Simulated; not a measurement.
## Moving the knobs of a GW run on TeWSe (2H monolayer (Janus))

Aim: change settings of a G0W0 run on TeWSe (2H monolayer (Janus)) and see what moves.

Main program and level: unnamed code; G0W0 on PBEsol, plane waves, PAW; PAW set soft_1.

**1. The starting structure**

The cell holds 3 atoms: 1 W, 1 Se and 1 Te. Cell: a = 3.381 Å, b = 3.381 Å, c = 30.200 Å, α = 90.0°, β = 90.0°, γ = 120.0°. Vacuum lies along c.

The structure was relaxed with PBEsol. The runs that relaxed it are not among those shown. Spin-orbit coupling is left out unless a step names it. The Coulomb interaction is cut off across the vacuum.

**2. The base run: 6×6×1 mesh, 269 empty bands, screening to 54 eV, PAW set soft_1 files**

G0W0 replaces the xc potential by the self-energy, built once from these orbitals. Only a window of levels is corrected, while the sums run over the empty bands that the input names. This step takes PAW set soft_1 files.

Contents of input.yaml:

```yaml
crystal:
  lattice:
    - [3.3814410947, 0.0, 0.0]
    - [-1.6907205473, 2.9284138894, 0.0]
    - [0.0, 0.0, 30.2]
  atoms:
    - { symbol: W, position: [0.3333333333, 0.6666666667, 0.5041438532] }
    - { symbol: Se, position: [0.6666666667, 0.3333333333, 0.5577226774] }
    - { symbol: Te, position: [0.6666666667, 0.3333333333, 0.4422773226] }
  periodic: [true, true, false]
kpoints:
  mp_grid: { grid: [6, 6, 1] }
hamiltonian:
  xc: pbesol
  pseudopotentials: { kind: paw, paw: { folder: soft_1 }, xc_functional: pbe }
scf:
  occupations: { method: fixed }
gw:
  n_empty_bands: 269
  ecut_chi: 54.0
  qp_bands: [v2, c2]
  qp_kpoints: band_edges
  screening: { model: contour_deformation }
```

The run is started by

```sh
$ dft run input.yaml --threads 4 --pin off --max-ram 17510MiB --backend cpu --events-out ev --progress --plain --runs-dir out
```

Numbers of over 12 decimals in the logs are rounded to 6 here.

What it wrote:

```text
Engine: dft, aarch64-unknown-linux-gnu
Pseudopotentials: kind: paw
Pseudopotential: W, paw, valence charge 14, recommended cutoff 420 eV (normal), soft_1/W.paw
Pseudopotential: Se, paw, valence charge 16, recommended cutoff 420 eV (normal), soft_1/Se.paw
Pseudopotential: Te, paw, valence charge 16, recommended cutoff 420 eV (normal), soft_1/Te.paw
Functional definition: PBEsol
  exchange = pbesol_x
  correlation = pbesol_c
Crystal: 3 atoms, lattice volume = 299.048 Å³
Basis set: ecut = 420 eV, 5885 PW (Γ)
Bands: 28, of which v1, the nominal top of the filled ones, is band 23 counted from 1 (22 counted from 0)
Symmetry: 6 space group operations
Space group: P3m1 (ITA 156), of the structure as read, at distance tolerance 6.7e-5 Å
k-points: 7 of 36 (time reversal used)
Non-local potential: W, projectors of the file, l = 0: 3, l = 1: 2, l = 2: 2, l = 3: 1
Non-local potential: Se, projectors of the file, l = 0: 2, l = 1: 2, l = 2: 3, l = 3: 1
Non-local potential: Te, projectors of the file, l = 0: 2, l = 1: 2, l = 2: 2, l = 3: 1
PAW form: soft (Blöchl's): semilocal exchange-correlation on the pseudo side does not see the compensation charge
PAW frozen core: W, regenerated for the run's functional, and the local potential with it (the file was generated under x = pbe(κ = 0.804, μ = 0.219515), c = pbe(β = 0.066725))
PAW frozen core: Se, regenerated for the run's functional, and the local potential with it (the file was generated under x = pbe(κ = 0.804, μ = 0.219515), c = pbe(β = 0.066725))
PAW frozen core: Te, regenerated for the run's functional, and the local potential with it (the file was generated under x = pbe(κ = 0.804, μ = 0.219515), c = pbe(β = 0.066725))
PAW one-centre angular grid: W, 590 points (default); XC on 64 Gauss nodes
PAW one-centre angular grid: Se, 590 points (default); XC on 64 Gauss nodes
PAW one-centre angular grid: Te, 590 points (default); XC on 64 Gauss nodes
Initial density: superposition of atomic densities (neutral atoms: chi_scale 0, normalization atom)
Initial wavefunctions: pseudopotential atomic-orbital guess
Functional: x = pbesol(κ = 0.804, μ = 0.123457), c = pbesol(β = 0.046)
SCF iter   1: F=—  HF=-22584.727456 eV  |F-HF|=—  |Δ(HF+E_count)|=         —  Δρ=1.50e-2  dr2=2.51e0  ethr=3.10e-3  ⟨swp⟩=7.9  Hψ=974  notcnv=0  defer=20
preconditioner: auto → Resta (q_TF=auto, 1.997 Å⁻¹)  ε∞=2.2  [insulator: Δε(μ)=1.303 eV  Ē_g=8.463 eV  n_scr=18 (ndim 8)  ℏωp=9.1 eV  f_vac=0.748  ε∞_Penn≈2.2  vacuum switching on, ρ_ref=5.2e-3 e/Å³]
SCF iter   2: F=—  HF=-22584.683532 eV  |F-HF|=—  |Δ(HF+E_count)|=   4.39e-2  Δρ=1.37e-2  dr2=4.23e0  ethr=3.10e-3  ⟨swp⟩=5.6  Hψ=497  notcnv=0  defer=17
[...]
SCF 1 converged in 10 iterations: F = -22584.274535 eV  dr2 = 2.75e-8
[...]
NSCF: frozen V_eff on 7 k-points
G₀W₀ screening: q 1/7
[... further progress lines ...]
SCF converged after 10 iterations
Free energy (F): -22584.274535 eV
Harris-Foulkes:  -22584.274535 eV  (|F-HF|=8.02e-9)
Internal energy: -22584.274535 eV  (E = F + TS)
E sigma→0 (E₀):  -22584.274535 eV
Fermi energy:    -4.993992 eV
--- Per-component energies (eV) ---
  E_band       = -1533.244913
  E_kinetic    = 707.612110
  E_local      = -116435.126307  (includes V_loc(G=0)·N_el)
  E_nonlocal   = -305.805017
  E_hartree    = 57837.936810
  E_xc         = -472.538181
  E_vxc        = -424.134403  (∫ρ·V_xc dr)
  E_paw        = -15132.233474  (= ΣΔE_a)
  E_vpaw       = -751.635012  (= ΣTr[D̂ρ^β])
  E_aug_tail   = -0.000125  (compensation charges beyond the density's cutoff)
  E_ewald      = 51214.274528
  E_core_change = 1.605121  (= ΣΔE_core)
  E_smearing   = -0.000000  (= −TS)
  E_closure    = 0.000000  (closes the sum)
  Σ components = -22584.274535   (vs F -22584.274535, Δ=0.00e0)
--- Band table (eV; the first three rows and the last of 7) ---
  k-point 0: bands = [... 19 lower, -7.1727, -5.7776, -5.7776, -5.2554, -1.9872 (-1.9872°), -1.9872 (-1.9872°), -1.1517, -1.1517, ... 1 higher]
  k-point 1: bands = [... 19 lower, -7.0195, -6.2426, -6.1143, -5.4014, -2.8090, -2.3692, -2.1147, -1.1818, ... 1 higher]
  k-point 2: bands = [... 19 lower, -7.4382, -6.8680, -6.0840, -5.7570, -3.1599, -2.7177, -1.7597, -0.7445, ... 1 higher]
  k-point 6: bands = [... 19 lower, -8.4134, -8.2951, -7.0499, -4.9940, -3.4973, -2.5598, -1.6140, -0.2086, ... 1 higher]
  ° read free of the cell's end (the report's vacuum.weakly_bound_levels)
--- G₀W₀: contour deformation, 7 samples at zero and on the imaginary axis and 2 off it, 36 q-points, 269 empty bands' worth ---
  eigenvalues of the whole cell's RPA ε∞ on this k-mesh (on a slab, of 1 + 4πα/V) = 1.1891, 4.6792, 4.6792; static W/v taken at q = 0 is 0.421850
  gw.qp_kpoints: band_edges: 7 of 7 stored k-points solved, in 1 pass; an edge of the gap read off the rows below is read off those points alone
    ik  band        ε_KS         Σx   Σc(E_QP)       V_xc       Z   E_QP_lin       E_QP  E_QP is
     0    22     -5.7776   -19.7592     1.1637   -18.7278  0.7274    -5.6458    -5.6453  root
     0    23     -5.2554   -17.6571     0.9648   -16.6862  0.7254    -5.2615    -5.2615  root
     0    24     -1.9872   -13.7654    -3.6104   -18.1048  0.7210    -1.2330    -1.2582  root
     0    25     -1.9872   -13.7654    -3.6104   -18.1048  0.7210    -1.2330    -1.2582  root
     1    22     -6.1143   -19.3111     1.3729   -18.0274  0.7209    -6.0254    -6.0251  root
     1    23     -5.4014   -18.2473     1.1542   -17.1084  0.7231    -5.3861    -5.3861  root
     1    24     -2.8090   -12.3501    -3.4330   -16.4235  0.7341    -2.1518    -2.1686  root
     1    25     -2.3692   -13.2853    -3.6988   -17.7383  0.7359    -1.5907    -1.6150  root
[...]
6    22     -7.0499   -18.7288     2.2638   -16.3332  0.7058    -7.1823    -7.1817  root
     6    23     -4.9940   -17.8101     0.4829   -17.4140  0.7262    -4.9073    -4.9071  root
     6    24     -3.4973   -15.1852    -3.5166   -19.4602  0.7213    -2.7182    -2.7389  root
     6    25     -2.5598   -12.7463    -3.6694   -17.0973  0.7327    -1.8595    -1.8783  root
```

The job ended after 1.9 min (4 threads of Arm Neoverse V1, shared host; peak memory 2.4 GiB; 7.3 min of CPU time).

Reading the cycles: dr2 is the Hartree energy of the density residual (eV), the measure of convergence; HF is the Harris–Foulkes estimate of the energy, which meets the free energy F at convergence.

This step gave:

| Quantity | Value |
| --- | --- |
| bands summed | 292 |
| plane waves in the screening matrix | 241 |
| q-points in the mesh | 36 |
| G0W0 gap on the mesh | 2.075 eV |
| k of the valence top | 0.3333, 0.3333, 0 |
| k of the conduction bottom | 0.1667, 0.1667, 0 |
| starting gap on the mesh | 1.497 eV |
| Z at the valence top | 0.7262 |
| Z at the conduction bottom | 0.7362 |
| least direct G0W0 gap on the computed points | 2.168 eV |

The gap on the mesh goes from 1.50 eV to 2.07 eV, a correction of +0.58 eV, though a band edge has moved to another state.

**3. Variant: frequency model**

input.yaml: that of step 2 with these lines changed.

```diff
@@ -22,2 +22,2 @@
   qp_kpoints: band_edges
-  screening: { model: contour_deformation }
+  screening: { model: godby_needs }
```

What it wrote:

```text
[...]
Crystal: 3 atoms, lattice volume = 299.048 Å³
Basis set: ecut = 420 eV, 5885 PW (Γ)
Bands: 28, of which v1, the nominal top of the filled ones, is band 23 counted from 1 (22 counted from 0)
[... 1 set-up line as in the run before ...]
[...]
k-points: 7 of 36 (time reversal used)
[...]
SCF iter   1: F=—  HF=-22584.727456 eV  |F-HF|=—  |Δ(HF+E_count)|=         —  Δρ=1.50e-2  dr2=2.51e0  ethr=3.10e-3  ⟨swp⟩=7.9  Hψ=974  notcnv=0  defer=20
[...]
SCF iter  10: F=-22584.274535 eV  HF=-22584.274535 eV  |F-HF|=8.02e-9  |Δ(HF+E_count)|=   2.63e-7  Δρ=2.27e-6  dr2=2.75e-8  ethr=2.17e-10  ⟨swp⟩=18.7  Hψ=1347  notcnv=0
SCF 1 converged in 10 iterations: F = -22584.274535 eV  dr2 = 2.75e-8
[...]
NSCF: frozen V_eff on 7 k-points
G₀W₀ screening: q 1/7
[... further progress lines ...]
SCF converged after 10 iterations
Free energy (F): -22584.274535 eV
[...]
Internal energy: -22584.274535 eV  (E = F + TS)
E sigma→0 (E₀):  -22584.274535 eV
Fermi energy:    -4.993992 eV
[...]
--- Band table (eV; the first three rows and the last of 7) ---
  k-point 0: bands = [... 19 lower, -7.1727, -5.7776, -5.7776, -5.2554, -1.9872 (-1.9872°), -1.9872 (-1.9872°), -1.1517, -1.1517, ... 1 higher]
  k-point 1: bands = [... 19 lower, -7.0195, -6.2426, -6.1143, -5.4014, -2.8090, -2.3692, -2.1147, -1.1818, ... 1 higher]
  k-point 2: bands = [... 19 lower, -7.4382, -6.8680, -6.0840, -5.7570, -3.1599, -2.7177, -1.7597, -0.7445, ... 1 higher]
  k-point 6: bands = [... 19 lower, -8.4134, -8.2951, -7.0499, -4.9940, -3.4973, -2.5598, -1.6140, -0.2086, ... 1 higher]
  ° read free of the cell's end (the report's vacuum.weakly_bound_levels)
--- G₀W₀: ω_p = 34.6678 eV, 36 q-points, 269 empty bands' worth ---
[...]
GN-PPA: 1381070/2599123 pairs with Re ω̃² < 0 across q-mesh
[...]
0    22     -5.7776   -19.7592     1.1196   -18.7278  0.7876    -5.6894    -5.6894  root
     0    23     -5.2554   -17.6571     0.8970   -16.6862  0.7888    -5.3293    -5.3293  root
     0    24     -1.9872   -13.7654    -3.5127   -18.1048  0.7883    -1.1555    -1.1606  root
     0    25     -1.9872   -13.7654    -3.5127   -18.1048  0.7883    -1.1555    -1.1606  root
     1    22     -6.1143   -19.3111     1.3086   -18.0274  0.7867    -6.0894    -6.0894  root
     1    23     -5.4014   -18.2473     1.0916   -17.1084  0.7863    -5.4487    -5.4487  root
     1    24     -2.8090   -12.3501    -3.3798   -16.4235  0.7971    -2.1120    -2.1154  root
     1    25     -2.3692   -13.2853    -3.6410   -17.7383  0.7964    -1.5524    -1.5572  root
[...]
6    22     -7.0499   -18.7288     2.1760   -16.3332  0.7840    -7.2700    -7.2696  root
     6    23     -4.9940   -17.8101     0.4162   -17.4140  0.7871    -4.9739    -4.9739  root
     6    24     -3.4973   -15.1852    -3.4509   -19.4602  0.7864    -2.6688    -2.6732  root
     6    25     -2.5598   -12.7463    -3.6351   -17.0973  0.7945    -1.8402    -1.8440  root
```

The job ended after 1.9 min (4 threads; peak memory 2.4 GiB; 7.2 min of CPU time).

The G0W0 gap on the mesh is 2.167 eV.

Against the base:

| setting | base | variant |
| --- | --- | --- |
| frequency model | contour deformation | plasmon pole |

| quantity | variant | base |
| --- | --- | --- |
| starting gap on the mesh | 1.497 | 1.497 |
| G0W0 gap on the mesh | 2.167 | 2.075 |
| least direct G0W0 gap on the computed points | 2.301 | 2.168 |
| Z at the valence top | 0.787 | 0.726 |
| Z at the conduction bottom | 0.795 | 0.736 |

**4. Outcome**

```json
{"base": "2.07 eV, 1.9 min", "frequency model": "2.17 eV, 1.9 min"}
```

What this shows: Frequency model: the gap moves by +0.09 eV. All runs here use a coarse mesh and modest cutoffs; they test settings and are not final values. The mesh in the plane is coarse for a sheet; gap and any exciton binding can still move on denser ones. The many-body steps are scalar-relativistic: spin-orbit coupling is not in them.

[Paths, hosts, dates, memory and timing lines, banners, echoed tables and standing remarks are left out of the program output.]

[Logs are printed without paths, hosts, clocks, repeated set-up lines and the standing remarks that a program may print on its own settings, such as how far it seeks lower states.]

[Runs of the session that timed out or met a known fault of the program may be left out.]

[Cells called generated may have been cut or substituted from an entry of the Crystallography Open Database or the Materials Project.]

[Hosts, paths, dates, database ids (printed as entryN), source tags and the programs' standing remarks are cut or masked in the printed files.]
